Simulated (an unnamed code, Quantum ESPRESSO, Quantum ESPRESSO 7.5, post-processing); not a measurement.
**Ballistic transmission: Pb chain with one Pt atom in line**

How well does the junction conduct in the ballistic limit? It is: Pb chain with one Pt atom in line.

Method: plane-wave DFT, PBE, GBRV ultrasoft pseudopotentials (cross-check by the unnamed code with PAW datasets), in Quantum ESPRESSO 7.5.

This is a report of a sequence of runs, with most program output left out.

## 1. The starting structure

The cell holds 11 atoms: 10 Pb and 1 Pt. Cell: a = 7.500 Å, b = 7.500 Å, c = 31.391 Å, α = 90.0°, β = 90.0°, γ = 90.0°. Regions: left lead, 5 atoms (5 Pb); channel, 1 atom (1 Pt); right lead, 5 atoms (5 Pb). Vacuum lies along a and b. The structure is stacked along c, and the current runs across the ab planes.

## 2. Self-consistent run

One periodic cell holds a stretch of lead, the junction and more lead; the atoms stay as built.

Contents of scf.in:

```
&control
  prefix = 'scf'
  outdir = './out'
  pseudo_dir = './pseudo'
  calculation = 'scf'
  tprnfor = .true.
/
&system
  ibrav = 0
  nat = 11
  ntyp = 2
  ecutwfc = 34
  ecutrho = 170
  occupations = 'smearing'
  smearing = 'mv'
  degauss = 0.01
/
&electrons
  conv_thr = 1e-07
  mixing_beta = 0.25
  electron_maxstep = 120
  mixing_mode = 'local-TF'
/
ATOMIC_SPECIES
  Pb  207.2000  pb_pbe_v1.uspp.F.UPF
  Pt  195.0840  pt_pbe_v1.4.uspp.F.UPF
CELL_PARAMETERS angstrom
  7.50000000000000 0.00000000000000 0.00000000000000
  0.00000000000000 7.50000000000000 0.00000000000000
  0.00000000000000 0.00000000000000 31.39100000000000
ATOMIC_POSITIONS crystal
  Pb  0.500000000000 0.500000000000 0.000000000000
  Pb  0.500000000000 0.500000000000 0.092383167150
  Pb  0.500000000000 0.500000000000 0.184766334300
  Pb  0.500000000000 0.500000000000 0.277149501449
  Pb  0.500000000000 0.500000000000 0.369532668599
  Pt  0.500000000000 0.500000000000 0.453808416425
  Pb  0.500000000000 0.500000000000 0.538084164251
  Pb  0.500000000000 0.500000000000 0.630467331401
  Pb  0.500000000000 0.500000000000 0.722850498551
  Pb  0.500000000000 0.500000000000 0.815233665700
  Pb  0.500000000000 0.500000000000 0.907616832850
K_POINTS automatic
  1 1 3 0 0 0
```

Command:

```
$ OMP_NUM_THREADS=1 mpirun -n 4 pw.x -nk 1 -in scf.in > scf.out
```

This step gave:

| Property | Result |
| --- | --- |
| free energy | -25186.1875 eV |
| Fermi energy | -1.293 eV |

The run needed 25 iterations to bring the estimated error under 1e-07 Ry; the largest force on any atom, held or free, is 0.81 eV/Å.

## 3. The open system

prefixt takes both regions from one run: the lead from 0 to bdl, the scattering region from bdl to bds (units of alat). ikind = 1 puts the same lead on both sides. The program's T_tot counts both spins in a run without spin; the tables below give T per spin.

Contents of cond.in:

```
&inputcond
  outdir = './out'
  prefixt = 'scf'
  tran_file = 'cond.dat'
  bdl = 0.7733333333
  bds = 4.1854666667
  ikind = 1
  ewind = 4.0
  epsproj = 1e-05
  nz1 = 7
  energy0 = 2.0
  denergy = -0.1
/
1
  0.00000000 0.00000000 1.00000000
41
```

Command:

```
$ OMP_NUM_THREADS=1 mpirun -n 4 pwcond.x -in cond.in > cond.out
```

This step gave:

* lead channels at the Fermi level, one spin: 3
* transmission at the Fermi level, one spin: 2.277
* conductance: 2.277 G₀

Per spin. The open channels by energy, zero at the Fermi level:

energy (eV), open channels and a bar from the least value:
```
    -2.00       1.00 
    -1.80       1.00 
    -1.60       1.00 
    -1.40       1.00 
    -1.20       1.00 
    -1.00       1.00 
    -0.90       1.00 
    -0.70       3.00 ##############################
    -0.50       3.00 ##############################
    -0.30       3.00 ##############################
    -0.10       3.00 ##############################
     0.00       3.00 ##############################
     0.10       3.00 ##############################
     0.30       3.00 ##############################
     0.50       3.00 ##############################
     0.70       3.00 ##############################
     0.90       3.00 ##############################
     1.00       3.00 ##############################
     1.20       3.00 ##############################
     1.40       3.00 ##############################
     1.60       3.00 ##############################
     1.80       3.00 ##############################
     2.00       3.00 ##############################
```

Per spin. The transmission by energy, zero at the Fermi level:

| energy (eV) | transmission |
| --- | --- |
| -2.00 | 0.785 |
| -1.90 | 0.852 |
| -1.70 | 0.929 |
| -1.60 | 0.949 |
| -1.40 | 0.969 |
| -1.30 | 0.972 |
| -1.20 | 0.970 |
| -1.00 | 0.916 |
| -0.90 | 0.705 |
| -0.80 | 0.00758 |
| -0.60 | 1.08 |
| -0.50 | 1.29 |
| -0.30 | 1.80 |
| -0.20 | 2.10 |
| -0.10 | 2.26 |
| 0.00 | 2.28 |
| 0.10 | 2.23 |
| 0.20 | 2.17 |
| 0.30 | 2.14 |
| 0.50 | 2.10 |
| 0.60 | 2.08 |
| 0.80 | 2.20 |
| 0.90 | 2.21 |
| 1.00 | 2.20 |
| 1.20 | 2.16 |
| 1.30 | 2.13 |
| 1.40 | 2.10 |
| 1.60 | 2.06 |
| 1.70 | 2.06 |
| 1.90 | 2.07 |
| 2.00 | 2.08 |

The run is unpolarised; a magnetic state was not tried, may lie lower and would change T.

At no point does T exceed the number of channels.

## 4. Transmission with pwcond.x, with epsproj = 0.01

How much does a setting matter? One run is repeated with a change.

cond.w.in is the input of step 3 with these lines changed:

```diff
@@ -3,3 +3,3 @@
   prefixt = 'scf'
-  tran_file = 'cond.dat'
+  tran_file = 'cond.w.dat'
   bdl = 0.7733333333
@@ -8,3 +8,3 @@
   ewind = 4.0
-  epsproj = 1e-05
+  epsproj = 0.01
   nz1 = 7
```

Command:

```
$ OMP_NUM_THREADS=1 mpirun -n 4 pwcond.x -in cond.w.in > cond.w.out
```

The changed values were drawn from a wide range, not chosen for quality; the comparison shows what they did here together.

Beside the run it was changed from:

| quantity | this run | unchanged run | difference |
| --- | --- | --- | --- |
| transmission at the Fermi level, one spin | 2.278 | 2.277 | 5.9e-4 |
| lead channels at the Fermi level, one spin | 3 | 3 | 0 |

Over all energies T moves by up to 0.40, at 0.6 eV.

The physical values in this table stay within 0.05 %.

## 5. Transmission with pwcond.x, with nenergy = 1

Another try, with an input changed as a hurried user might.

cond.bad.in is the input of step 3 with these lines changed:

```diff
@@ -3,3 +3,3 @@
   prefixt = 'scf'
-  tran_file = 'cond.dat'
+  tran_file = 'cond.bad.dat'
   bdl = 0.7733333333
@@ -10,2 +10,3 @@
   nz1 = 7
+  nenergy = 1
   energy0 = 2.0
```

Command:

```
$ OMP_NUM_THREADS=1 mpirun -n 4 pwcond.x -in cond.bad.in > cond.bad.out
```

The program refused the input before any cycle.

A key was misspelt on purpose.

The message: “do_cond (5010): reading inputcond namelist”. nenergy belongs to no namelist of pwcond.x: the number of energies follows the k points. The line has to go.

## 6. The same in the unnamed code

As a check, the same structure is run in the unnamed code.

Level of this step: plane-wave DFT, PBE, unnamed-code PAW (unnamed code).

Contents of input.yaml:

```yaml
crystal:
  lattice:
    - [7.5, 0.0, 0.0]
    - [0.0, 7.5, 0.0]
    - [0.0, 0.0, 31.391]
  atoms:
    - { symbol: Pb, position: [0.5, 0.5, 0.0] }
    - { symbol: Pb, position: [0.5, 0.5, 0.0923831672] }
    - { symbol: Pb, position: [0.5, 0.5, 0.1847663343] }
    - { symbol: Pb, position: [0.5, 0.5, 0.2771495014] }
    - { symbol: Pb, position: [0.5, 0.5, 0.3695326686] }
    - { symbol: Pt, position: [0.5, 0.5, 0.4538084164] }
    - { symbol: Pb, position: [0.5, 0.5, 0.5380841643] }
    - { symbol: Pb, position: [0.5, 0.5, 0.6304673314] }
    - { symbol: Pb, position: [0.5, 0.5, 0.7228504986] }
    - { symbol: Pb, position: [0.5, 0.5, 0.8152336657] }
    - { symbol: Pb, position: [0.5, 0.5, 0.9076168328] }
kpoints:
  mp_grid: { grid: [1, 1, 4] }
hamiltonian:
  xc: pbe
scf:
  occupations: { method: fermi_dirac, width: 0.1 }
  convergence: { dr2_threshold: 1.0e-08 }
output:
  transmission:
    leads: [[0, 1]]
    e_range: [-2.0, 2.0]
    de: 0.05
    kmesh: [1, 1]
    reduced_basis: true
  write_potential: true
  write_density: true
  volumetric_format: npy
  elf: true
```

Command:

```
$ dft run input.yaml --threads 4 --pin off --max-ram 8192MiB --backend cpu --events-out ev --progress --plain --runs-dir out
```

The job ended after 53 s (4 threads; peak memory 2.8 GiB; 3.3 min of CPU time).

Numbers from this step:

```
free energy                                  : -131572.2716 eV
energy at zero smearing                      : -131572.0388 eV
smearing term TS                             : 0.4656 eV
Fermi energy                                 : -1.334 eV
symmetry operations                          : 16
transmission at the Fermi level, one spin    : 2.203
step of the lead's Hamiltonian over a period : 30.9 meV
```

Per spin. Transmission against energy, zero at the Fermi level:

| energy (eV) | transmission |
| --- | --- |
| -2.000 | 0.816 |
| -1.800 | 0.911 |
| -1.600 | 0.953 |
| -1.400 | 0.972 |
| -1.250 | 0.975 |
| -1.200 | 0.974 |
| -1.000 | 0.929 |
| -0.800 | 9.1e-5 |
| -0.600 | 1.08 |
| -0.400 | 1.56 |
| -0.200 | 2.02 |
| 0.000 | 2.20 |
| 0.100 | 2.21 |
| 0.200 | 2.20 |
| 0.400 | 2.17 |
| 0.600 | 2.16 |
| 0.800 | 2.16 |
| 1.000 | 2.16 |
| 1.200 | 2.15 |
| 1.400 | 2.13 |
| 1.600 | 2.11 |
| 1.800 | 2.10 |
| 2.000 | 2.09 |

Per spin. Table of open channels by energy, zero at the Fermi level:

energy (eV), open channels and a bar from the least value:
```
    -2.00       1.00 
    -1.90       1.00 
    -1.80       1.00 
    -1.70       1.00 
    -1.55       1.00 
    -1.45       1.00 
    -1.35       1.00 
    -1.25       1.00 
    -1.15       1.00 
    -1.05       1.00 
    -0.90       1.00 
    -0.80       1.00 
    -0.70       3.00 ##############################
    -0.60       3.00 ##############################
    -0.50       3.00 ##############################
    -0.40       3.00 ##############################
    -0.25       3.00 ##############################
    -0.15       3.00 ##############################
    -0.05       3.00 ##############################
     0.00       3.00 ##############################
     0.05       3.00 ##############################
     0.15       3.00 ##############################
     0.25       3.00 ##############################
     0.40       3.00 ##############################
     0.50       3.00 ##############################
     0.60       3.00 ##############################
     0.70       3.00 ##############################
     0.80       3.00 ##############################
     0.90       3.00 ##############################
     1.05       3.00 ##############################
     1.15       3.00 ##############################
     1.25       3.00 ##############################
     1.35       3.00 ##############################
     1.45       3.00 ##############################
     1.55       3.00 ##############################
     1.70       3.00 ##############################
     1.80       3.00 ##############################
     1.90       3.00 ##############################
     2.00       3.00 ##############################
```

ELF in the ca plane at fractional y = 0.500, with atoms of Pb and Pt within 0.2 Å of it. It is the smooth field of the valence electrons, not physical close to the nuclei.

Ten even steps from '0' (0.00) to '9' (0.69), each cell a mean:
```
00000000000000000000000000000000000000000000
00000000000000000000000001100000000000000000
11111111112211111000000011110000000111111221
23333322333333222211101112221101112222233333
44554434455554333333222223332222233333445555
55665544566655444544433334443333444444456665
55555545555555555555544445544445555555555555
55555545555555555555554446754455555555555555
54224544542245455422454468985455313555553135
52002544520025455200254489996454000455540004
53003544530035455300354479995454101455541015
55445544554455555544554457864455545555555445
55555545555555555555554445654455555555555555
55665544566655445555443344544344455554556666
45555444555554444443322234433223344444455555
33444333344443332222111122222111122233334444
22222222222222211110000111211000011112222222
00000000111110000000000001110000000000011111
00000000000000000000000000000000000000000000
00000000000000000000000000000000000000000000
```
Columns run along c (16.0 Å, from fractional 0.16 to 0.67 of the cell), rows up along a (7.5 Å). Atoms in or near the plane, at fractional coordinates: Pb at (0.18, 0.50), Pb at (0.28, 0.50), Pb at (0.37, 0.50), Pt at (0.45, 0.50), Pb at (0.54, 0.50), Pb at (0.63, 0.50).

Valence density in the ca plane at fractional y = 0.500, with atoms of Pb and Pt within 0.2 Å of it. It is the smooth field of the valence electrons, not physical close to the nuclei.

Values in units of 1e0 e/Å³, 11 rows by 16 columns, each cell a mean:
```
0.0 0.0 0.0 0.0 0.0 0.0 0.0 0.0 0.0 0.0 0.0 0.0 0.0 0.0 0.0 0.0
0.0 0.0 0.0 0.0 0.0 0.0 0.0 0.0 0.0 0.0 0.0 0.0 0.0 0.0 0.0 0.0
0.0 0.0 0.0 0.0 0.0 0.0 0.0 0.0 0.0 0.0 0.0 0.0 0.0 0.0 0.0 0.0
0.2 0.2 0.1 0.2 0.2 0.1 0.2 0.2 0.1 0.3 0.1 0.2 0.2 0.1 0.2 0.2
1.7 2.4 0.3 2.1 2.1 0.3 2.4 1.7 0.7 4.7 1.0 1.4 2.7 0.3 1.7 2.4
3.5 5.2 0.4 4.3 4.4 0.4 5.1 3.6 1.4 9.2 1.9 2.8 5.8 0.5 3.6 5.1
1.0 1.4 0.2 1.2 1.2 0.2 1.3 1.0 0.4 2.6 0.6 0.8 1.5 0.2 1.0 1.3
0.1 0.1 0.1 0.1 0.1 0.1 0.1 0.1 0.1 0.2 0.1 0.1 0.1 0.1 0.1 0.1
0.0 0.0 0.0 0.0 0.0 0.0 0.0 0.0 0.0 0.0 0.0 0.0 0.0 0.0 0.0 0.0
0.0 0.0 0.0 0.0 0.0 0.0 0.0 0.0 0.0 0.0 0.0 0.0 0.0 0.0 0.0 0.0
0.0 0.0 0.0 0.0 0.0 0.0 0.0 0.0 0.0 0.0 0.0 0.0 0.0 0.0 0.0 0.0
```
Columns run along c (16.0 Å, from fractional 0.16 to 0.67 of the cell), rows up along a (7.5 Å). Atoms in or near the plane, at fractional coordinates: Pb at (0.18, 0.50), Pb at (0.28, 0.50), Pb at (0.37, 0.50), Pt at (0.45, 0.50), Pb at (0.54, 0.50), Pb at (0.63, 0.50).

The unnamed code finds T = 2.20 against pwcond's 2.28.

## 7. All levels side by side

All levels:

| step | T at the Fermi level (per spin) | conductance (G0) | r.m.s. T(E) from the first | CPU time of the step (s) | peak memory (GiB) |
| --- | --- | --- | --- | --- | --- |
| unnamed code | 2.203 | - | 0 | 198.2 | 2.798 |
| pwcond | 2.277 | 2.277 | 0.03906 | - | - |
| pwcond, changed setting | 2.278 | 2.278 | 0.09103 | - | - |

Per spin. Table of transmission by energy, zero at the Fermi level:

| energy (eV) | unnamed code | pwcond | pwcond, changed setting |
| --- | --- | --- | --- |
| -2.00 | 0.816 | 0.785 | 0.786 |
| -1.80 | 0.911 | 0.898 | 0.900 |
| -1.60 | 0.953 | 0.949 | 0.952 |
| -1.40 | 0.972 | 0.969 | 0.973 |
| -1.30 | 0.975 | 0.972 | 0.976 |
| -1.20 | 0.974 | 0.970 | 0.976 |
| -1.00 | 0.929 | 0.916 | 0.943 |
| -0.90 | 0.747 | 0.705 | 0.826 |
| -0.70 | 0.655 | 0.674 | 0.525 |
| -0.50 | 1.31 | 1.29 | 1.24 |
| -0.30 | 1.81 | 1.80 | 1.71 |
| -0.10 | 2.15 | 2.26 | 2.23 |
| 0.00 | 2.20 | 2.28 | 2.28 |
| 0.10 | 2.21 | 2.23 | 2.24 |
| 0.30 | 2.18 | 2.14 | 2.14 |
| 0.50 | 2.16 | 2.10 | 2.12 |
| 0.70 | 2.16 | 2.17 | 2.16 |
| 0.90 | 2.17 | 2.21 | 2.20 |
| 1.00 | 2.16 | 2.20 | 2.20 |
| 1.20 | 2.15 | 2.16 | 2.16 |
| 1.40 | 2.13 | 2.10 | 2.11 |
| 1.60 | 2.11 | 2.06 | 2.07 |
| 1.80 | 2.10 | 2.06 | 2.06 |
| 2.00 | 2.09 | 2.08 | 2.08 |

## 8. The arithmetic

G = 2.28 × 77.48 µS = 176 µS a cell, a resistance of 5.67 kΩ.

## 9. Results

```yaml
conductance_from_t_at_the_fermi_level_a_cell: 2.28 G₀
lead_channels_per_spin: 3.00
the_same_conductance_by_dft: 2.20 G₀
```

What this shows: The junction conducts 2.28 G₀ a cell at the Fermi level (PBE, GBRV ultrasoft). At the Fermi level the junction passes 76 % of what the leads offer. At the Fermi level pwcond and the unnamed code differ by 3.4 %, a close match. The unnamed code finds a step of 31 meV across the lead's period inside the junction cell: the lead is too short to be bulk-like, which bears on both codes. Over -2 to 2 eV, T lies between 0.0076 and 2.3 per spin. The geometry is as built, not relaxed, and the leads are short. The chain ran without spin polarisation; chains of d metals can be magnetic. Spin-orbit coupling is left out; depending on the atoms that carry the levels of interest, it can split and shift them by tenths of an eV to an eV or more.

[Logs are printed without paths, hosts, clocks, repeated set-up lines and the standing remarks that a program may print on its own settings, such as how far it seeks lower states.]

[Hosts, paths, dates, database ids (printed as entryN), source tags and the programs' standing remarks are cut or masked in the printed files.]

[Maps of the electrostatic potential energy from the unnamed code leave out the sawtooth potential of an applied field or a dipole correction, so their vacuum need not be flat; planar profiles and work functions include it.]
